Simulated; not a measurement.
# AlN (F-43m): N_i (4-fold void), q = +1, part 2 of 3

One charge state (+1) of a self-interstitial in AlN (F-43m), run in a cell of 54 host atoms with 1 N put in.

Plane-wave PAW DFT, r2SCAN, HSE06 and PBE0; relaxation and single points of a defect supercell at fixed charge in a uniform background.

So far. Step 2 (Relaxation, r2SCAN): Among the atoms that came to bonding distance: N16–N55 1.27 Å (from 2.18).

### Step 3. Relaxing the atoms, HSE06

Level of this step: plane-wave PAW DFT, HSE06; relaxation of all atoms of a supercell at fixed charge in a uniform background; PAW set soft_1.

A change of functional changes the forces, most of all where a carrier localises, so the structure is relaxed again under HSE06.

qp1_M2.hrelax/input.yaml reads:

```yaml
crystal:
  checkpoint: "../qp1_M2.relax.run"
  host: checkpoint
total_charge: 1
basis:
  ecutwfc: 420
  xc_grid: 2
hamiltonian:
  xc: hse06
  pseudopotentials: { kind: paw, paw: { folder: soft_1 } }
kpoints:
  mp_grid: { grid: [1, 1, 1], shift: [0.25, 0.25, 0.25] }
magnetization:
  spin_polarized: true
  initial_magnetization: 2
  spin_locking: { lock_magnetization: hard }
scf:
  occupations: { method: fixed }
  max_iter: 60
output:
  forces: true
  charged_corrections:
    epsilon: 4.64
    static_epsilon: 8.51
    defect_position: [0.25, 0.916667, 0.25]
relax:
  f_tol: 0.03
  max_steps: 40
  escape_saddle: false
checkpoint:
  write: "../qp1_M2.hrelax.run"
  compress: false
  write_wavefunctions: true
  write_every: 100000
```

The run is started by

```console
$ dft run input.yaml --threads 8 --pin off --max-ram 18841MiB --backend cpu --events-out ev --progress --plain --runs-dir out
```

Numbers of over 12 decimals in the logs are rounded to 6 here.

Log:

```text
[...]
Warning: kpoints.mp_grid.shift: disabling space-group detection — at a shift other than 0 and half a step a hybrid functional's run that is held to the crystal's symmetry can end above its lowest state, and by default nothing tells of it, so the full k-mesh [...]
crystal.checkpoint: the structure is that of <dir>, a `relax` run, at its step 17: its result, under r2scan at a charge of 1 e; 55 atoms read, 2 with a starting moment; this deck's functional is hse06; [...]
exact exchange: scf.exx.singularity resolves to wigner_seitz, which cuts the screened interaction at the faces of the exchange supercell's Wigner-Seitz cell, so that each pair interacts once, at the shortest of its separations (the periodic images that this [...]
[...]
davidson cushion auto → on  (no smearing: the cushion is to keep the highest requested band from converging to the state above it; pin scf.eigensolver.cushion to override)
Crystal: 55 atoms, lattice volume = 563.102 Å³
Basis set: ecut = 420 eV, 10969 PW (Γ), exchange–correlation on 128×128×128 points (8 copies of the dense FFT grid, shifted against one another)
Bands: 166, of which v1, the nominal top of the filled ones, is band 110 counted from 1 (109 counted from 0)
Symmetry: 1 space group operations
k-points: 1
[...]
Starting moments: Σ|m| = 2 μB on 2 of 55 sites
[...]
SCF iter  12: F=-25338.563986 eV  HF=-25338.563986 eV  |F-HF|=1.27e-8  |Δ(HF+E_count)|=   1.53e-7  Δρ=2.30e-6 (↑1.85e-6 ↓2.30e-6)  dr2=3.52e-8  dr2_m=1.50e-8  M=2.000 μB ∫|m|=2.069 μB  ethr=1.28e-10  ⟨swp⟩=5.0  Hψ=1014  notcnv=0
SCF 1 converged in 12 iterations: F = -25338.563986 eV  dr2 = 3.52e-8
[...]
Starting moments: Σ|m| = 2 μB on 2 of 55 sites; this step starts from the density that it was given
[...]
Exchange kernel: α = 0.2500, screened, ω = 0.2079 Å⁻¹, Wigner–Seitz truncation, v(0) = 812.2802 eV·Å³, q-mesh 1×1×1, nearest image of the exchange supercell L = 9.27 Å, pair-density grid 40×40×40, without the augmentation charges, whose exchange is taken in [...]
Frozen-core exchange: fock
[...]
SCF iter   5: F=-25351.219344 eV  HF=-25351.219353 eV  |F-HF|=9.20e-6  |Δ(HF+E_count)|=   7.72e-5  Δρ=6.99e-5 (↑6.99e-5 ↓5.94e-5)  dr2=2.50e-5  dr2_m=1.38e-5  M=2.000 μB ∫|m|=2.114 μB  ethr=1.49e-7  ⟨swp⟩=5.0  Hψ=912  notcnv=0
SCF 2 stopped early in 5 iterations: F = -25351.219344 eV  dr2 = 2.50e-5
  Residual-converged pass: ⟨swp⟩=3.5  Hψ=841  notcnv=0  max |occ|·‖R‖ = 6.5e-6 eV (tolerance 6.7e-6 eV)  dr2=2.59e-5  dr2_m=1.38e-5  dr2_onsite=3.03e-6  max |Δocc| = 0.0e0
hybrid outer 1: dexx = +9.210e-2 eV, tail = 1.11e-4 eV
SCF iter   1: F=—  HF=-25351.218938 eV  |F-HF|=—  |Δ(HF+E_count)|=         —  Δρ=3.44e-5 (↑3.44e-5 ↓2.48e-5)  dr2=2.72e-6  dr2_m=3.91e-6  M=2.000 μB ∫|m|=2.114 μB  β_m=0.30  ethr=2.53e-7  ⟨swp⟩=3.0  Hψ=743  notcnv=0
[...]
SCF iter   5: F=-25351.218941 eV  HF=-25351.218941 eV  |F-HF|=6.20e-8  |Δ(HF+E_count)|=   4.21e-8  Δρ=2.05e-6 (↑2.05e-6 ↓1.94e-6)  dr2=7.47e-8  dr2_m=3.26e-9  M=2.000 μB ∫|m|=2.114 μB  ethr=8.49e-11  ⟨swp⟩=6.5  Hψ=1117  notcnv=0
SCF 3 converged in 5 iterations: F = -25351.218941 eV  dr2 = 7.47e-8
[...]
hybrid outer 2: dexx = +1.446e-6 eV, tail = 1.66e-7 eV, Δε = 4.61e-3 eV (about 2.91e-4 eV left of the loop's levels), ΔF = 2.14e-3 eV/Å (tail 6.59e-4)
this state was not tested for a lower state beside it, because the functional holds exact exchange (a hybrid, or Hartree-Fock), whose exchange loop this test does not read (fock_operator); [...]
relax step   1: F+E_penalty+E_count = -25351.21894107 eV  Δ(F+E_penalty+E_count) = +0.000e0 eV  max|allowed force component| = 7.240e-1 eV/Å  Δτ_max = 0.0000 Å  (22 SCF iters, accepted)
[...]
relax step   2: F+E_penalty+E_count = -25351.22306617 eV  Δ(F+E_penalty+E_count) = -4.125e-3 eV  max|allowed force component| = 2.832e-1 eV/Å  Δτ_max = 0.0037 Å  (6 SCF iters, dr2 threshold 3.28e-5 eV, accepted)
relax step   3: F+E_penalty+E_count = -25351.22398634 eV  Δ(F+E_penalty+E_count) = -9.202e-4 eV  max|allowed force component| = 7.257e-3 eV/Å  Δτ_max = 0.0023 Å  (7 SCF iters, dr2 threshold 5.01e-6 eV, accepted)
[...]
relax step   4: F+E_penalty+E_count = -25351.22398642 eV  Δ(F+E_penalty+E_count) = -7.731e-8 eV  max|allowed force component| = 7.321e-3 eV/Å  Δτ_max = 0.0000 Å  (5 SCF iters, accepted)
hybrid SCF converged: 2 outer / 5 inner (+0 warm-up), last move |dexx| = 5.07e-10 eV, tail = 7.56e-9 eV
Magnetization: 2.0000 μB (111.0000 up, 109.0000 down)
Absolute magnetization: 2.1144 μB (∫|ρ↑−ρ↓|, with the PAW one-centre terms)
[...]
Per-site moments (μB) at R_I (Å): [(3.5250881537554303e-7, 0.776499), (0.011114, 0.757875), (0.010138, 0.757875), [... 52 left out ...]
Free energy (F): -25351.223986 eV
[...]
Internal energy: -25351.223986 eV  (E = F + TS)
E sigma→0 (E₀):  -25351.223986 eV
Fermi energy:    6.715661 (↑ 6.715661, ↓ 6.123962) eV
[...]
--- Forces (eV/Å), atoms counted from 1 ---
  atom   1  Al    -0.00026871     0.00060612    -0.00123667
  atom   2  N     -0.00015542     0.00070459     0.00294685
  atom   3  Al    -0.00162001     0.00412647     0.00514598
  atom   4  N      0.00008411    -0.00096777     0.00056912
  [... 14 atoms left out ...]
  atom  19  Al    -0.00044024    -0.00042383    -0.00199971
  atom  20  N      0.00031969     0.00037620     0.00023799
  atom  21  Al    -0.00041363    -0.00043108    -0.00038615
  [... 10 atoms left out ...]
  atom  32  N      0.00050237     0.00013760     0.00292739
  atom  33  Al     0.00432461    -0.00191322     0.00502160
  atom  34  N     -0.00117939     0.00026313     0.00060677
  [... 20 atoms left out ...]
  atom  55  N     -0.00555864    -0.00589840     0.00557333
  max |Σ_I F_I| component: 2.87e-5 eV/Å
--- Charged-cell corrections in eV (Makov–Payne, q = +1.000 e, ε = 8.510) ---
[...]
E_corr1          = +0.295917  (monopole, q²α_M/2εL)
[...]
--- Band table (eV) ---
[...]
guard bands above this table: 16 of the run's 166 bands. The solve was not asked for them (output.publish_guard_bands: true or output.eigenvalues: true publishes all)
--- Relaxed structure (4 steps of the walk, 4 accepted, 0 SCFs on fresh bases) ---
  F+E_penalty+E_count = -25351.22398642 eV   max|allowed force component| = 7.321e-3 eV/Å
  atoms:
    - { symbol: Al, position: [0.001891, 0.004230, -0.002321], spin: 0.0 }
    - { symbol: N, position: [0.087582, 0.092582, 0.073788], spin: 0.0 }
    - { symbol: Al, position: [-0.002439, 0.040084, 0.314700], spin: 0.0 }
    - { symbol: N, position: [0.087125, 0.091657, 0.415331], spin: 0.0 }
    [... 14 atoms left out ...]
    - { symbol: Al, position: [0.337912, 0.005380, -0.005970], spin: 0.0 }
    - { symbol: N, position: [0.419254, 0.086720, 0.081499], spin: 0.0 }
    - { symbol: Al, position: [0.337713, 0.005180, 0.330679], spin: 0.0 }
    [... 10 atoms left out ...]
    - { symbol: N, position: [0.425113, 0.755052, 0.073788], spin: 0.0 }
    - { symbol: Al, position: [0.372627, 0.665022, 0.314699], spin: 0.0 }
    - { symbol: N, position: [0.424189, 0.754592, 0.415332], spin: 0.0 }
    [... 20 atoms left out ...]
    - { symbol: N, position: [0.133919, 0.801371, 0.363057], spin: 1.0 }
```

The job ended after 4 min (8 threads of Arm Neoverse V1, shared host; peak memory 2 GiB).

The steps of the relaxation:

```
step  energy less that of the first step (eV)  largest force component (eV/Å)
   1                                   0.0000                          0.7240
   2                                  -0.0041                          0.2832
   3                                  -0.0050                          0.0073
   4                                  -0.0050                          0.0073
```

The largest force component ends at 0.0073 eV/Å, within the tolerance of 0.03 eV/Å. The energy fell by 0.01 eV.

Neighbours of N55 at the end:

```
atom  distance (Å)
 N16         1.260
Al33         1.863
 Al3         1.863
Al15         2.573
Al17         2.625
 N32         2.723
  N2         2.723
 N34         2.755
  N4         2.755
```

### Step 4. Single point on the relaxed structure

The relaxed structure is kept and the sampling changed to a 2×2×2 shifted mesh. This run also reports how far each state near the gap is spread, and the spin density at the nuclei.

The sampling is now a 2×2×2 shifted mesh.

qp1_M2.hyb/input.yaml reads:

```yaml
crystal:
  checkpoint: "../qp1_M2.hrelax.run"
  host: checkpoint
total_charge: 1
basis:
  ecutwfc: 420
  xc_grid: 2
hamiltonian:
  xc: hse06
  pseudopotentials: { kind: paw, paw: { folder: soft_1 } }
kpoints:
  mp_grid: { grid: [2, 2, 2], shift: [0.5, 0.5, 0.5] }
magnetization:
  spin_polarized: true
  initial_magnetization: 2
  spin_locking: { lock_magnetization: hard }
scf:
  occupations: { method: fixed }
  max_iter: 60
output:
  forces: true
  charged_corrections:
    epsilon: 4.64
    static_epsilon: 8.51
    defect_position: [0.25, 0.916667, 0.25]
  eigenvalues: true
  eigenstates: { localisation: true }
  populations: true
  efg: {}
  write_density: true
  write_potential: true
  volumetric_format: npy
checkpoint:
  read: "../qp1_M2.hrelax.run"
  write: "../qp1_M2.hyb.run"
  compress: false
  write_wavefunctions: false
  write_every: 100000
```

Log:

```text
[...]
Warning: checkpoint.read: spin seed differs: saved <digest>, current <digest>; [...]
[...]
Crystal: 55 atoms, lattice volume = 563.102 Å³
Basis set: ecut = 420 eV, 10969 PW (Γ), exchange–correlation on 128×128×128 points (8 copies of the dense FFT grid, shifted against one another)
Bands: 166, of which v1, the nominal top of the filled ones, is band 110 counted from 1 (109 counted from 0)
Symmetry: 1 space group operations
[...]
k-points: 4 of 8 (time reversal used)
[...]
Stability of the state it starts from, as read at its close in the collinear treatment: not read, because the functional holds exact exchange (a hybrid, or Hartree-Fock), whose exchange loop this test does not read (fock_operator); its run was given moments
[...]
Frozen-core exchange: fock
[...]
atom  55  N  V_zz =    -3.081046   η = 0.5475   by run symmetry: allowed
[...]
--- Charged-cell corrections in eV (Makov–Payne, q = +1.000 e, ε = 4.640 of the electrons, 8.510 with the ions) ---
[...]
E_corr1          = +0.542727  (monopole, q²α_M/2εL)
  F Makov-Payne    = n/a  (the rows are of the electrons' constant alone; dft place-levels tells what screens the charge)
[...]
--- Band table (eV; the first three rows and the last of 8) ---
[...]
[... further k-points left out ...]
--- Löwdin populations: 55 sites ---
  site symbol       q [e]    m [muB]
     0     Al      1.8852    -0.0007
     1      N      6.0325     0.0258
     2     Al      1.8650    -0.0013
     3      N      6.0305     0.0264
  [... 14 atoms left out ...]
    18     Al      1.8775    -0.0017
    19      N      6.0213    -0.0004
    20     Al      1.8787    -0.0020
  [... 10 atoms left out ...]
    31      N      6.0325     0.0258
    32     Al      1.8651    -0.0013
    33      N      6.0305     0.0264
  [... 20 atoms left out ...]
    54      N      5.3346     0.8870
  spilling = 0.007904 (of n_electrons = 220.000000)
[key lines of the parts left out:]
Magnetization: 2.0000 μB (111.0000 up, 109.0000 down)
Free energy (F): -25353.392732 eV
Fermi energy:    7.025775 (↑ 7.025775, ↓ 6.106839) eV
```

Wall time 7.1 min (8 threads); peak memory 8.1 GiB.

Under HSE06 at a 2×2×2 shifted mesh the largest force component on this structure is 0.26 eV/Å, so it isn't at rest in these settings.

States next to the filling edge at the first k-point, on the run's own zero (eigenstates.tsv). The participation number counts the atoms that a state is spread over, of 55; bands count from 0.

```
spin  band  energy (eV)  occupation  participation  largest share on  share
down   103        5.763        1.00           28.3               N22   0.08
down   104        5.795        1.00           31.7               N10   0.05
down   105        5.851        1.00           32.5                N6   0.04
down   106        5.867        1.00           34.1               N46   0.04
down   107        6.106        1.00           28.4               N22   0.06
down   108        6.107        1.00           28.0                N6   0.05
down   109       10.118        0.00            3.2               N55   0.51
down   110       10.124        0.00            3.2               N16   0.51
down   111       11.683        0.00           42.6              Al15   0.05
down   112       11.878        0.00           45.2              Al17   0.05
down   113       11.935        0.00           45.6              Al45   0.04
  up   105        5.811        1.00           30.0               N30   0.06
  up   106        5.843        1.00           32.5               N20   0.05
  up   107        6.088        1.00           27.2               N20   0.06
  up   108        6.096        1.00           27.2               N22   0.06
  up   109        6.727        1.00            4.5               N55   0.40
  up   110        6.748        1.00            4.8               N16   0.38
  up   111       11.673        0.00           42.4              Al15   0.05
  up   112       11.871        0.00           45.2              Al17   0.05
  up   113       11.923        0.00           45.2              Al45   0.05
  up   114       12.238        0.00           51.7              Al17   0.03
  up   115       12.590        0.00           48.0              Al15   0.04
```

Under HSE06 at the first k-point of a 2×2×2 shifted mesh, the highest filled state is spin up, spread over 5 of 55 atoms, and the lowest empty one, 3.37 eV above it, is spin down, spread over 3 of 55 atoms.

Löwdin populations of the atoms near the centre, and their excess over far atoms of the same element, which can also hold differences between inequivalent host sites (the log counts sites from 0):

```
atom  distance from the centre (Å)  electrons  excess
 N55                          1.52      5.335  -0.690
Al33                          1.93      1.865  -0.021
 Al3                          1.94      1.865  -0.021
Al19                          1.94      1.878  -0.009
Al21                          1.94      1.879  -0.007
 N32                          2.22      6.033   0.008
  N2                          2.22      6.033   0.008
 N20                          2.22      6.021  -0.004
```

The largest moments in the atoms' spheres: N16 0.38, N55 0.38, N34 0.02, N4 0.02, N54 0.02, N12 0.02 μB.

Contact couplings A = (2/3) μ0 ge μB gN μN ρs / (2S h), for each element's most abundant magnetic isotope:

```
atom  isotope  distance from the centre (Å)  contact spin density (e/Å³)  A (MHz)
Al17     27Al                          3.87                        0.303     26.2
Al33     27Al                          1.93                        0.293     25.3
 Al3     27Al                          1.94                        0.293     25.3
Al15     27Al                          3.85                        0.270     23.3
 N16      14N                          2.78                        0.532     12.7
 N55      14N                          1.52                        0.528     12.6
 Al7     27Al                          3.64                       0.0538      4.6
Al49     27Al                          3.63                       0.0538      4.6
 Al9     27Al                          3.64                       0.0500      4.3
Al51     27Al                          3.64                       0.0500      4.3
```

Spin density in the ac plane at fractional y = 0.917, through the centre.

Values in units of 1e-2 e/Å³, 13 rows by 16 columns, each cell a mean:
```
 0.0  0.0  0.0  0.0  0.0  0.0  0.0  0.0  0.0  0.0  0.0  0.0  0.0  0.0  0.0  0.0
 0.0  0.0  0.0  0.0  0.0  0.0  0.0  0.0  0.0  0.0  0.0  0.0  0.0  0.0  0.0  0.0
 0.0  0.0  0.0  0.0  0.0  0.0  0.0  0.0  0.0  0.0  0.0  0.0  0.0  0.0  0.0  0.0
 0.0  0.0  0.0  0.0  0.0  0.0  0.0  0.0  0.0  0.0  0.0  0.0  0.0  0.0  0.0  0.0
 0.0  0.0  0.0  0.0  0.0  0.0  0.0  0.0  0.0  0.0  0.0  0.0  0.0  0.0  0.0  0.0
 0.0  0.0  0.0  0.0  0.0  0.0  0.0  0.0  0.0  0.0  0.0  0.0  0.0  0.0  0.0 -0.1
 0.4  0.3  0.0  0.0  0.0  0.0  0.0  0.0  0.0  0.0  0.0  0.0  0.0  0.1 -0.1 -0.2
 3.1  4.8  1.2  0.0  0.0  0.0  0.0  0.0  0.0  0.0  0.0  0.0  0.0  0.0 -0.1 -0.4
 4.4 10.0  2.9  0.2 -0.1  0.0  0.0  0.0  0.0  0.0  0.0  0.0  0.0  0.0 -0.1 -0.2
 1.5  5.3  2.3 -0.3 -0.1  0.0  0.0  0.0  0.0  0.0  0.0  0.0  0.0  0.0  0.0  0.0
 0.0  0.5  0.7  0.1 -0.1  0.0  0.0  0.0  0.0  0.0  0.0  0.0  0.0  0.0  0.0  0.0
 0.0  0.0  0.0 -0.1 -0.1  0.0  0.0  0.0  0.0  0.0  0.0  0.0  0.0  0.0  0.0  0.0
 0.0  0.0  0.0  0.0  0.0  0.0  0.0  0.0  0.0  0.0  0.0  0.0  0.0  0.0  0.0  0.0
```
Columns run along a (9.3 Å), rows up along c (9.3 Å).

Electrostatic potential energy in the ac plane at fractional y = 0.917, through the centre. With pseudopotentials it is smooth inside the atoms' cores, unlike the true potential.

Values in eV, 13 rows by 16 columns, each cell a mean:
```
 1 -1  5  9  9  3 -2  3  8  9  6  0  1  7  9  7
 9 10 10 10  9  9  9 10 10  9  9 10 10 10 10  9
 4 10 12 10  6  3  8 11 11  7  3  6 11 11  9  4
-6 -1  9 10  3 -6 -4  6 10  6 -5 -6  3 10  9 -2
-3 -4  5  9  7 -1 -5  2  9  9  2 -5 -2  7  9  5
 8  7  8  9  9  9  7  8  9  9  9  8  7  9 10 10
 9 11 12 10  7  7 10 11 11  8  6  9 11 12 10  8
 2  7 11 10  3 -5  0  9 11  6 -4 -3  7 11 10  5
 0  1  7 10  6 -4 -6  2  9  8 -1 -6 -2  8 10  7
 8  7  8 10 10  7  4  5  9  9  8  4  4  8 10  9
10 11 11 10  9  9 10 11 11  9  8 10 11 11 10  8
 0  7 11 10  4 -1  5 10 11  6 -1  2  9 11  9  1
-7 -4  7 10  4 -6 -6  4 10  7 -4 -6  0  9  9  0
```
Columns run along a (9.3 Å; values clipped at the 3rd and 97th percentile), rows up along c (9.3 Å).

Valence density in the ac plane at fractional y = 0.917, through the centre. It is the smooth field of the valence electrons, not physical close to the nuclei.

Values in e/Å³, 13 rows by 16 columns, each cell a mean:
```
0.16 0.19 0.12 0.07 0.07 0.14 0.21 0.17 0.09 0.07 0.11 0.19 0.18 0.10 0.06 0.09
0.10 0.13 0.12 0.08 0.07 0.08 0.12 0.13 0.10 0.07 0.08 0.11 0.13 0.11 0.07 0.07
0.14 0.14 0.14 0.13 0.14 0.15 0.13 0.13 0.13 0.13 0.15 0.14 0.13 0.13 0.13 0.14
0.26 0.20 0.13 0.12 0.17 0.25 0.23 0.15 0.11 0.15 0.24 0.25 0.17 0.12 0.13 0.20
0.21 0.21 0.13 0.07 0.10 0.19 0.23 0.16 0.08 0.08 0.15 0.22 0.19 0.10 0.07 0.12
0.09 0.14 0.11 0.07 0.06 0.09 0.14 0.13 0.09 0.06 0.07 0.12 0.14 0.10 0.05 0.05
0.09 0.11 0.12 0.10 0.10 0.11 0.12 0.13 0.12 0.11 0.11 0.11 0.13 0.12 0.08 0.07
0.27 0.28 0.15 0.11 0.16 0.23 0.20 0.14 0.12 0.16 0.22 0.21 0.15 0.12 0.11 0.14
0.36 0.68 0.36 0.11 0.11 0.22 0.26 0.17 0.09 0.10 0.20 0.26 0.19 0.10 0.07 0.11
0.13 0.33 0.32 0.12 0.06 0.10 0.17 0.15 0.09 0.06 0.09 0.15 0.16 0.10 0.05 0.05
0.08 0.11 0.13 0.10 0.08 0.09 0.11 0.13 0.11 0.09 0.09 0.11 0.13 0.12 0.09 0.08
0.19 0.14 0.12 0.12 0.15 0.18 0.16 0.14 0.13 0.15 0.19 0.18 0.14 0.13 0.14 0.18
0.26 0.22 0.12 0.09 0.15 0.25 0.26 0.16 0.10 0.12 0.22 0.27 0.19 0.11 0.11 0.18
```
Columns run along a (9.3 Å), rows up along c (9.3 Å).

(Part 2 of 3 ends here.)

[Logs are printed without paths, hosts, clocks, repeated set-up lines and the standing remarks that a program may print on its own settings, such as how far it seeks lower states.]

[Hosts, paths, dates, database ids (printed as entryN), source tags and the programs' standing remarks are cut or masked in the printed files.]

[A defect's name tells the site on which it was built; relaxed atoms can leave that site.]

[For some hosts the program warned that the k-mesh of the response run may be too coarse for force constants and the static dielectric constant; such warnings are not shown here.]
